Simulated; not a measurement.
# Calculated records

Antimonene bilayer (AA) in a perpendicular field. The cell holds 4 atoms: 4 Sb. Cell: a = 4.081 Å, b = 4.081 Å, c = 24.273 Å, α = 90.0°, β = 90.0°, γ = 120.0°. Regions: layer 1: antimonene, 2 atoms (2 Sb); layer 2: antimonene, 2 atoms (2 Sb). Vacuum lies along c. The calculation used plane-wave DFT, PBE-D3(BJ), built-in PAW (set soft_1); PAW set soft_1 (and 3 further levels or steps), with cutoff 420 eV, 12×12×1 k-mesh, smearing width 0.05 eV, 2 layers, stack antimonene bilayer (AA), PAW set soft 1 in one of its runs. The gap without field is 0.211 eV and the ionisation energy, upper face is 4.33 eV. The electron affinity, upper face is 4.11 eV and the equivalent conductor thickness, atoms held is 8.93 Å. It took 11 runs, 5.6 min in all on 4 threads of Intel Xeon Platinum 8259CL at 2.50GHz (Skylake/Cascade Lake), shared host (the runs of this entry). The induced dipole equals that of a perfect conductor 8.93 Å thick, while the outer atoms lie 6.27 Å apart; an out-of-plane ε follows only once a thickness t is chosen, by 1 − 1/ε = 8.93 Å / t. The gap stays within 0.01 eV of 0.21 eV over the fields run, up to 0.25 V/Å in size. The program's warnings: xc potential rough in thin density. Semilocal functionals give gaps that are too small, and excitons are not included. The field series itself is without spin-orbit coupling.

```
Sb
1.0
     4.08054    0.00000    0.00000
    -2.04027    3.53385    0.00000
     0.00000    0.00000   24.27310
Sb
4
Cartesian
  2.0403 1.1780 9.0000
  0.0000 2.3559 10.6509
  2.0403 1.1780 13.6222
  0.0000 2.3559 15.2731
```

[Logs are printed without paths, hosts, clocks, repeated set-up lines and the standing remarks that a program may print on its own settings, such as how far it seeks lower states.]

[Hosts, paths, dates, database ids (printed as entryN), source tags and the programs' standing remarks are cut or masked in the printed files.]

[Maps of the electrostatic potential energy from the program leave out the sawtooth potential of an applied field or a dipole correction, so their vacuum need not be flat; planar profiles and work functions include it.]
